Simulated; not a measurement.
## black phosphorene monolayer: gap against applied field, fitted and tested on a withheld row

System: black phosphorene monolayer, 4 P in the cell. Cell as run: a = 4.442, b = 3.295, c = 20.123 Å, angles 90.0, 90.0, 90.0°, 4 atoms. From the study “Black phosphorene monolayer in a perpendicular field”.

Method: plane-wave DFT, PBE-D3(BJ), built-in PAW; response to a field along the normal, atoms held. Semilocal functionals give gaps that are too small, and excitons are not included.

The smaller of the gaps on the path and on the k-mesh, counted as 0 under 0.03 eV.

The table, with one value held back:

```
applied field (V/Å)  gap (eV)
              -0.25    0.7275
              -0.03    0.7300
                  0    0.7300
               0.03    0.7300
               0.15         ?
               0.25    0.7275
```

Q: Fit the rows given and predict the gap at applied field = 0.15 V/Å.

**Law.** A field shifts band edges to first order where they sit on different layers and to second order through mixing, so the gap is fitted as a parabola in the field. In symbols, E_g = c0 + c1 F + c2 F², with gap in eV.

**Fit.** Least squares on 5 rows gives c0 = 0.730024, c1 = 0 and c2 = -0.040383.

```
applied field (V/Å)  computed      fit  computed − fit
              -0.25    0.7275  0.72750         0.00000
              -0.03    0.7300  0.72999         0.00001
                  0    0.7300  0.73002        -0.00002
               0.03    0.7300  0.72999         0.00001
               0.25    0.7275  0.72750         0.00000
```

The linear term is 0 eV per V/Å and the quadratic one -0.0404 eV per (V/Å)².

**Prediction.** At applied field = 0.15 V/Å the law predicts 0.72912 eV. The computed value is 0.7291 eV, within one unit of its last digit of the prediction. The row lies between fitted rows, so this is an interpolation. The miss is of the size of the rounding of the printed values.

Measured cost of this study's runs, whether or not they are used above (PBE-D3(BJ), P, 4 atoms, k-mesh 10×14×1, cutoff 420 eV), all on 2 threads of AMD EPYC 7R43 (Zen 3), shared host:

| run | runs | wall time |
| --- | --- | --- |
| SCF, bands and DOS | 2 | 1.9 to 2 min each |
| SCF and bands | 4 | 24 to 50 s each |

[Logs are printed without paths, hosts, clocks, repeated set-up lines and the standing remarks that a program may print on its own settings, such as how far it seeks lower states.]

[Hosts, paths, dates, database ids (printed as entryN), source tags and the programs' standing remarks are cut or masked in the printed files.]

[Maps of the electrostatic potential energy from the program leave out the sawtooth potential of an applied field or a dipole correction, so their vacuum need not be flat; planar profiles and work functions include it.]
